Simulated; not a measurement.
# GaN (honeycomb monolayer): converging the G0W0 gap

Wanted: a G0W0 gap for GaN (honeycomb monolayer) that is converged in bands and cutoff, or an estimate of the limit.

Program: an electronic-structure code. Level of theory: G0W0 on PBE, plane waves, PAW; PAW set soft_1. Results are calculated unless marked as measured.

## (1) Set-up

The cell holds 2 atoms: 1 Ga and 1 N. Its edges and angles: a = 3.207 Å, b = 3.207 Å, c = 23.200 Å, α = 90.0°, β = 90.0°, γ = 120.0°. Vacuum lies along c.

As a file:

```cif
data_structure
_symmetry_space_group_name_H-M 'P 1'
_symmetry_Int_Tables_number 1
_cell_length_a 3.2066
_cell_length_b 3.2066
_cell_length_c 23.2000
_cell_angle_alpha 90.000
_cell_angle_beta 90.000
_cell_angle_gamma 120.000
_cell_volume 206.59
loop_
_atom_site_label
_atom_site_type_symbol
_atom_site_fract_x
_atom_site_fract_y
_atom_site_fract_z
_atom_site_occupancy
Ga1 Ga 0.33333 0.66667 0.50000 1
N2 N 0.66667 0.33333 0.50000 1
```

The structure was relaxed with PBE-D3(BJ). The runs that relaxed it are not among those shown. The Coulomb interaction is cut off across the vacuum.

## (2) 123 empty bands, screening to 41 eV

Now the one-shot GW correction: screening in the RPA, then the self-energy of the levels asked for. This step takes PAW set soft_1 files.

File input.yaml:

```yaml
crystal:
  lattice:
    - [3.2065922944, 0.0, 0.0]
    - [-1.6032961472, 2.7769903865, 0.0]
    - [0.0, 0.0, 23.2]
  atoms:
    - { symbol: Ga, position: [0.3333333333, 0.6666666667, 0.5] }
    - { symbol: "N", position: [0.6666666667, 0.3333333333, 0.5] }
  periodic: [true, true, false]
kpoints:
  mp_grid: { grid: [6, 6, 1] }
hamiltonian:
  xc: pbe
  pseudopotentials: { kind: paw, paw: { folder: soft_1 } }
scf:
  occupations: { method: fixed }
gw:
  n_empty_bands: 123
  ecut_chi: 41
  qp_bands: [v2, c2]
  qp_kpoints: band_edges
  screening: { model: contour_deformation }
```

Run with:

```console
dft run input.yaml --threads 4 --pin off --max-ram 17510MiB --backend cpu --events-out ev --progress --plain --runs-dir out
```

Numbers of over 12 decimals in the logs are rounded to 6 here.

The program printed:

```text
Engine: dft, aarch64-unknown-linux-gnu
Pseudopotentials: kind: paw
Pseudopotential: Ga, paw, valence charge 13, recommended cutoff 420 eV (normal), soft_1/Ga.paw
Pseudopotential: N, paw, valence charge 5, recommended cutoff 420 eV (normal), soft_1/N.paw
Functional definition: PBE
  parameter kappa = 0.804
  parameter beta = 0.066725
  exchange = pbe_x(kappa = kappa, mu = beta*pi^2/3)
  correlation = pbe_c(beta = beta)
Crystal: 2 atoms, lattice volume = 206.588 Å³
Basis set: ecut = 420 eV, 4085 PW (Γ)
Bands: 13, of which v1, the nominal top of the filled ones, is band 9 counted from 1 (8 counted from 0)
Symmetry: 12 space group operations
Space group: P-6m2 (ITA 187), of the structure as read, at distance tolerance 5.9e-5 Å
k-points: 7 of 36 (time reversal used)
Non-local potential: Ga, projectors of the file, l = 0: 2, l = 1: 2, l = 2: 3, l = 3: 1
Non-local potential: N, projectors of the file, l = 0: 2, l = 1: 2, l = 2: 1
PAW form: soft (Blöchl's): semilocal exchange-correlation on the pseudo side does not see the compensation charge
PAW one-centre angular grid: Ga, 590 points (default); XC on 64 Gauss nodes
PAW one-centre angular grid: N, 110 points (default); XC on 64 Gauss nodes
Initial density: superposition of atomic densities (neutral atoms: chi_scale 0, normalization atom)
Initial wavefunctions: pseudopotential atomic-orbital guess
Functional: x = pbe(κ = 0.804, μ = 0.219515), c = pbe(β = 0.066725)
SCF iter   1: F=—  HF=-4170.036656 eV  |F-HF|=—  |Δ(HF+E_count)|=         —  Δρ=6.18e-2  dr2=1.02e1  ethr=3.10e-3  ⟨swp⟩=6.1  Hψ=542  notcnv=0  defer=14
preconditioner: auto → none  [insulator: Δε(μ)=4.347 eV  Ē_g=16.966 eV  n_scr=12 (ndim 8)  ℏωp=11.0 eV  f_vac=0.785  ε∞_Penn≈1.4]
SCF iter   2: F=—  HF=-4168.226709 eV  |F-HF|=—  |Δ(HF+E_count)|=    1.81e0  Δρ=4.72e-2  dr2=3.99e0  ethr=3.10e-3  ⟨swp⟩=4.0  Hψ=294  notcnv=0  defer=13
SCF iter   3: F=—  HF=-4167.222530 eV  |F-HF|=—  |Δ(HF+E_count)|=    1.00e0  Δρ=9.66e-3  dr2=1.15e-1  ethr=3.10e-3  ⟨swp⟩=3.1  Hψ=251  notcnv=0  defer=14
SCF iter   4: F=—  HF=-4167.224258 eV  |F-HF|=—  |Δ(HF+E_count)|=   1.73e-3  Δρ=4.01e-3  dr2=3.05e-2  ethr=6.41e-4  ⟨swp⟩=3.0  Hψ=199  notcnv=0  defer=14
SCF iter   5: F=—  HF=-4167.209228 eV  |F-HF|=—  |Δ(HF+E_count)|=   1.50e-2  Δρ=1.29e-3  dr2=4.95e-3  ethr=1.70e-4  ⟨swp⟩=2.7  Hψ=197  notcnv=0  defer=14
SCF iter   6: F=—  HF=-4167.207856 eV  |F-HF|=—  |Δ(HF+E_count)|=   1.37e-3  Δρ=6.58e-4  dr2=1.07e-3  ethr=2.75e-5  ⟨swp⟩=2.0  Hψ=137  notcnv=0  defer=14
SCF iter   7: F=—  HF=-4167.207602 eV  |F-HF|=—  |Δ(HF+E_count)|=   2.54e-4  Δρ=1.91e-4  dr2=8.16e-5  ethr=5.95e-6  ⟨swp⟩=2.9  Hψ=154  notcnv=0  defer=14
SCF iter   8: F=—  HF=-4167.207584 eV  |F-HF|=—  |Δ(HF+E_count)|=   1.79e-5  Δρ=2.83e-5  dr2=1.50e-6  ethr=4.53e-7  ⟨swp⟩=2.6  Hψ=156  notcnv=0  defer=14
SCF iter   9: F=-4167.207584 eV  HF=-4167.207584 eV  |F-HF|=5.38e-8  |Δ(HF+E_count)|=   5.69e-7  Δρ=6.85e-6  dr2=5.56e-8  ethr=5.56e-10  ⟨swp⟩=8.9  Hψ=649  notcnv=0
SCF 1 converged in 9 iterations: F = -4167.207584 eV  dr2 = 5.56e-8
  greatest PAW one-centre occupation: 0.996 electrons in one spin orbital (limit 2), on the Ga atom at site 0 (counted from 0), in its partial waves of l = 2
NSCF: frozen V_eff on 7 k-points
G₀W₀ screening: q 1/7
[... further progress lines ...]
SCF converged after 9 iterations
Free energy (F): -4167.207584 eV
Harris-Foulkes:  -4167.207584 eV  (|F-HF|=5.38e-8)
Internal energy: -4167.207584 eV  (E = F + TS)
E sigma→0 (E₀):  -4167.207584 eV
Fermi energy:    -5.286997 eV
--- Per-component energies (eV) ---
  E_band       = -269.152837
  E_kinetic    = 238.457081
  E_local      = -18844.525936  (includes V_loc(G=0)·N_el)
  E_nonlocal   = -55.962792
  E_hartree    = 9477.167386
  E_xc         = -121.263720
  E_vxc        = -129.303253  (∫ρ·V_xc dr)
  E_paw        = -2122.358843  (= ΣΔE_a)
  E_vpaw       = -432.146811  (= ΣTr[D̂ρ^β])
  E_aug_tail   = 0.000674  (compensation charges beyond the density's cutoff)
  E_ewald      = 7261.278566
  E_smearing   = -0.000000  (= −TS)
  E_closure    = -0.000000  (closes the sum)
  Σ components = -4167.207584   (vs F -4167.207584, Δ=0.00e0)
--- Band table (eV; the first three rows and the last of 7) ---
  k-point 0: bands = [... 5 lower, -17.7424, -7.8717, -5.5715, -5.5715, -3.1022, -0.5199 (-0.5237°), -0.1317, 0.6290]
  k-point 1: bands = [... 5 lower, -17.5876, -7.4428, -7.4366, -6.0817, -1.8605, -0.1746 (-0.1760°), 0.5208, 1.0562]
  k-point 2: bands = [... 5 lower, -17.0615, -10.0520, -6.9669, -6.3721, -0.4695, 0.0060, 1.8255, 2.2727]
  k-point 6: bands = [... 5 lower, -16.2023, -10.8403, -9.5423, -5.2870, -0.2060, 2.1341, 3.5958, 4.0781]
  ° read free of the cell's end (the report's vacuum.weakly_bound_levels)
--- G₀W₀: contour deformation, 6 samples at zero and on the imaginary axis and 3 off it, 36 q-points, 123 empty bands' worth ---
  eigenvalues of the whole cell's RPA ε∞ on this k-mesh (on a slab, of 1 + 4πα/V) = 1.1018, 1.8381, 1.8381; static W/v taken at q = 0 is 0.706205
  gw.qp_kpoints: band_edges: 7 of 7 stored k-points solved, in 1 pass; an edge of the gap read off the rows below is read off those points alone
  `?` marks the rows in doubt; gw_qp.tsv's column doubts and the gw_qp event give each row's grounds
    ik  band        ε_KS         Σx   Σc(E_QP)       V_xc       Z   E_QP_lin       E_QP  E_QP is
     0     8     -5.5715   -24.4921     3.1477   -20.6687  0.7563    -6.2600    -6.2471  root
     0     9     -5.5715   -24.4921     3.1477   -20.6687  0.7563    -6.2600    -6.2471  root
     0    10     -3.1022    -8.5962    -2.7693   -12.4581  0.8064    -1.9748    -2.0096  root
     0    11     -0.5199    -2.1764    -1.3342    -4.0969  0.8655     0.0702     0.0664  root
     1     8     -7.4366   -23.2496     3.2893   -19.1079  0.7402    -8.3158    -8.2890  root
     1     9     -6.0817   -23.7879     3.2469   -19.8435  0.7518    -6.7935    -6.7792  root
     1    10     -1.8605    -7.9888    -2.5924   -11.6828  0.8025    -0.7216    -0.7589  root
     1    11     -0.1746    -3.1232    -1.6566    -5.5506  0.8463     0.6068     0.5961  root
     2     8     -6.9669   -22.6319     3.4485   -18.4752  0.7423    -7.6910    -7.6751  root
     2     9     -6.3721   -19.1473     3.2930   -14.9297  0.7328    -7.3282    -7.2967  root
     2    10     -0.4695    -7.7432    -3.1242   -12.1067  0.7923     0.8252     0.7698  root
     2    11      0.0060    -5.8367    -2.7785    -9.7643  0.7919     1.1997     1.1551  root
     3     8     -7.3635   -22.0913     3.5393   -17.8521  0.7380    -8.0794    -8.0634  root
     3     9     -5.6277   -20.4819     3.2782   -16.4098  0.7376    -6.4424    -6.4217  root
     3    10     -0.5095    -5.2782    -3.0525    -9.3603  0.7974     0.5538     0.5201  root
     3    11     -0.0201    -9.1554    -3.5031   -14.0518  0.7862     1.4486     1.3732  root
     4     8     -7.2091   -22.3245     3.4212   -18.1450  0.7399    -7.9866    -7.9673  root
     4     9     -6.6834   -18.7454     3.3401   -14.4402  0.7294    -7.6849    -7.6485  root
     4    10     -0.5207    -6.7731    -2.7867   -10.6784  0.7975     0.6407     0.5978  root
     4    11      0.1199    -5.3252    -2.5053    -8.9370  0.8000     1.2655     1.2266  root
     5     8     -8.2947   -21.2708     3.6592   -16.8234  0.7252    -9.1071    -9.0829  root
     5     9     -5.6765   -20.2898     3.2490   -16.2313  0.7378    -6.5077    -6.4860  root
     5    10     -0.2266    -5.6156    -3.0925    -9.8198  0.7910     0.9272     0.8851  root
     5    11      0.9469    -8.4489    -3.5299   -13.3892  0.7687     2.4519     2.3575  root
     6     8     -9.5423   -20.1224     4.0037   -15.2757  0.6989   -10.4203   -10.3854  root
     6     9     -5.2870   -21.1012     3.2615   -17.1124  0.7392    -6.0307    -6.0143  root
     6    10     -0.2060    -5.2416    -3.3119    -9.6645  0.7894     0.9468     0.9050  root
     6    11      2.1341    -9.4711    -4.1807   -15.2785  0.7435     3.9529     3.7607  root ?
```

It took 15 s on 4 threads of Arm Neoverse V1, shared host; peak memory 0.83 GiB; 55 s of CPU time.

Numbers from this step:

```
bands summed                                 : 132
plane waves in the screening matrix          : 127
q-points in the mesh                         : 36
G0W0 gap on the mesh                         : 4.005 eV
k of the valence top                         : 0.3333, 0.3333, 0
k of the conduction bottom                   : 0, 0, 0
starting gap on the mesh                     : 2.185 eV
Z at the valence top                         : 0.7392
Z at the conduction bottom                   : 0.8064
least direct G0W0 gap on the computed points : 4.238 eV
```

The gap on the mesh goes from 2.18 eV to 4.00 eV, a correction of +1.82 eV. Between the two edge states, bare exchange in place of the xc potential would open the gap by 7.85 eV, and correlation takes back 6.03 eV.

## (3) 304 empty bands, screening to 75 eV

Another rung: the empty bands reach about as high as the screening cutoff, so the two stay in balance.

Edit input.yaml of step 2 so:

```diff
@@ -16,5 +16,6 @@
   occupations: { method: fixed }
+  convergence: { dr2_threshold: 1.0e-10 }
 gw:
-  n_empty_bands: 123
-  ecut_chi: 41
+  n_empty_bands: 304
+  ecut_chi: 75.0
   qp_bands: [v2, c2]
```

The program printed:

```text
[...]
Crystal: 2 atoms, lattice volume = 206.588 Å³
Basis set: ecut = 420 eV, 4085 PW (Γ)
Bands: 13, of which v1, the nominal top of the filled ones, is band 9 counted from 1 (8 counted from 0)
Symmetry: 12 space group operations
[...]
k-points: 7 of 36 (time reversal used)
[...]
SCF iter   1: F=—  HF=-4170.036656 eV  |F-HF|=—  |Δ(HF+E_count)|=         —  Δρ=6.18e-2  dr2=1.02e1  ethr=3.10e-3  ⟨swp⟩=6.1  Hψ=542  notcnv=0  defer=14
[...]
SCF iter  11: F=-4167.207584 eV  HF=-4167.207584 eV  |F-HF|=5.82e-11  |Δ(HF+E_count)|=  7.46e-10  Δρ=2.11e-7  dr2=7.91e-11  ethr=1.00e-12  ⟨swp⟩=9.0  Hψ=626  notcnv=0
SCF 1 converged in 11 iterations: F = -4167.207584 eV  dr2 = 7.91e-11
[...]
NSCF: frozen V_eff on 7 k-points
G₀W₀ screening: q 1/7
[... further progress lines ...]
SCF converged after 11 iterations
Free energy (F): -4167.207584 eV
[...]
Internal energy: -4167.207584 eV  (E = F + TS)
E sigma→0 (E₀):  -4167.207584 eV
Fermi energy:    -5.287048 eV
[...]
--- Band table (eV; the first three rows and the last of 7) ---
  k-point 0: bands = [... 5 lower, -17.7423, -7.8718, -5.5716, -5.5716, -3.1024, -0.5201 (-0.5238°), -0.1319, 0.6289]
  k-point 1: bands = [... 5 lower, -17.5875, -7.4429, -7.4367, -6.0818, -1.8606, -0.1747 (-0.1761°), 0.5206, 1.0561]
  k-point 2: bands = [... 5 lower, -17.0615, -10.0521, -6.9670, -6.3722, -0.4696, 0.0059, 1.8253, 2.2726]
  k-point 6: bands = [... 5 lower, -16.2023, -10.8404, -9.5425, -5.2870, -0.2061, 2.1340, 3.5956, 4.0779]
  ° read free of the cell's end (the report's vacuum.weakly_bound_levels)
[...]
0     8     -5.5716   -24.4921     2.9149   -20.6688  0.7514    -6.5040    -6.4800  root
     0     9     -5.5716   -24.4921     2.9149   -20.6688  0.7514    -6.5040    -6.4800  root
     0    10     -3.1024    -8.5962    -2.8201   -12.4582  0.8026    -2.0310    -2.0605  root
     0    11     -0.5201    -2.1763    -1.3899    -4.0969  0.8658     0.0135     0.0107  root
     1     8     -7.4367   -23.2496     3.1092   -19.1080  0.7366    -8.5078    -8.4691  root
     1     9     -6.0818   -23.7879     3.0059   -19.8435  0.7476    -7.0471    -7.0201  root
     1    10     -1.8606    -7.9888    -2.6817   -11.6827  0.8000    -0.8191    -0.8483  root
     1    11     -0.1747    -3.1231    -1.7396    -5.5505  0.8459     0.5203     0.5130  root
[...]
5    11      0.9468    -8.4489    -3.6956   -13.3892  0.7667     2.2503     2.1916  root
     6     8     -9.5425   -20.1224     3.7811   -15.2756  0.6996   -10.6652   -10.6081  root
     6     9     -5.2870   -21.1011     3.0788   -17.1124  0.7326    -6.2234    -6.1969  root
     6    10     -0.2061    -5.2417    -3.5084    -9.6645  0.7889     0.7340     0.7084  root
     6    11      2.1340    -9.4711    -4.4043   -15.2785  0.7386     3.6675     3.5371  root ?
```

Elapsed: 73 s, on 4 threads; peak memory 2 GiB; 4.8 min of CPU time.

This step gave:

| Quantity | Value |
| --- | --- |
| bands summed | 313 |
| plane waves in the screening matrix | 297 |
| q-points in the mesh | 36 |
| G0W0 gap on the mesh | 4.136 eV |
| k of the valence top | 0.3333, 0.3333, 0 |
| k of the conduction bottom | 0, 0, 0 |
| starting gap on the mesh | 2.185 eV |
| Z at the valence top | 0.7326 |
| Z at the conduction bottom | 0.8026 |
| least direct G0W0 gap on the computed points | 4.419 eV |

Against the run with 6×6×1 mesh, 123 empty bands, screening to 41 eV, PAW set soft_1 files, the gap moves by +0.13 eV.

## (4) Side by side

Times are wall times on 4 threads of Arm Neoverse V1, shared host, good to a factor of about two.

```
 mesh           files            frequency  bands summed  cutoff (eV)  start (eV)  G0W0 (eV)  time  host memory (GiB)
6×6×1  PAW set soft_1  contour deformation           132           41       2.185      4.005  15 s               0.83
6×6×1  PAW set soft_1  contour deformation           313           75       2.185      4.136  73 s                2.0
```

The parts of the quasiparticle energy at the two band edges (eV; QP = start + Σx + Σc − Vxc):

```csv
run,edge,start,Σx,Σc,Vxc,Z,QP
132 bands,valence top,-5.29,-21.10,3.26,-17.11,0.74,-6.01
132 bands,conduction bottom,-3.10,-8.60,-2.77,-12.46,0.81,-2.01
313 bands,valence top,-5.29,-21.10,3.08,-17.11,0.73,-6.20
313 bands,conduction bottom,-3.10,-8.60,-2.82,-12.46,0.80,-2.06
```

## (5) What came out

| Item | Value |
| --- | --- |
| 132 bands, 41 eV | 4.005 eV |
| 313 bands, 75 eV | 4.136 eV |
| estimated limit in bands and cutoff | 4.23 eV |
| mesh and start | 6×6×1, PBE |

What this shows: A line in one over the bands through the two rungs gives 4.23 eV, +0.10 eV from the top rung; with two points alone it is an unchecked estimate. The rungs stand 0.23 eV (132 bands) and 0.10 eV (313 bands) from it. From 132 to 313 bands the gap moves by +0.13 eV while the time grows 4.9-fold. Σc changes by −0.18 eV at the valence top and −0.05 eV at the conduction bottom, so the valence edge carries most of the change. The mesh in the plane is coarse for a sheet; gap and any exciton binding can still move on denser ones. The many-body steps are scalar-relativistic: spin-orbit coupling is not in them.

[Paths, hosts, dates, memory and timing lines, banners, echoed tables and standing remarks are left out of the program output.]

[Logs are printed without paths, hosts, clocks, repeated set-up lines and the standing remarks that a program may print on its own settings, such as how far it seeks lower states.]

[Runs of the session that timed out or met a known fault of the program may be left out.]

[Cells called generated may have been cut or substituted from an entry of the Crystallography Open Database or the Materials Project.]

[Hosts, paths, dates, database ids (printed as entryN), source tags and the programs' standing remarks are cut or masked in the printed files.]
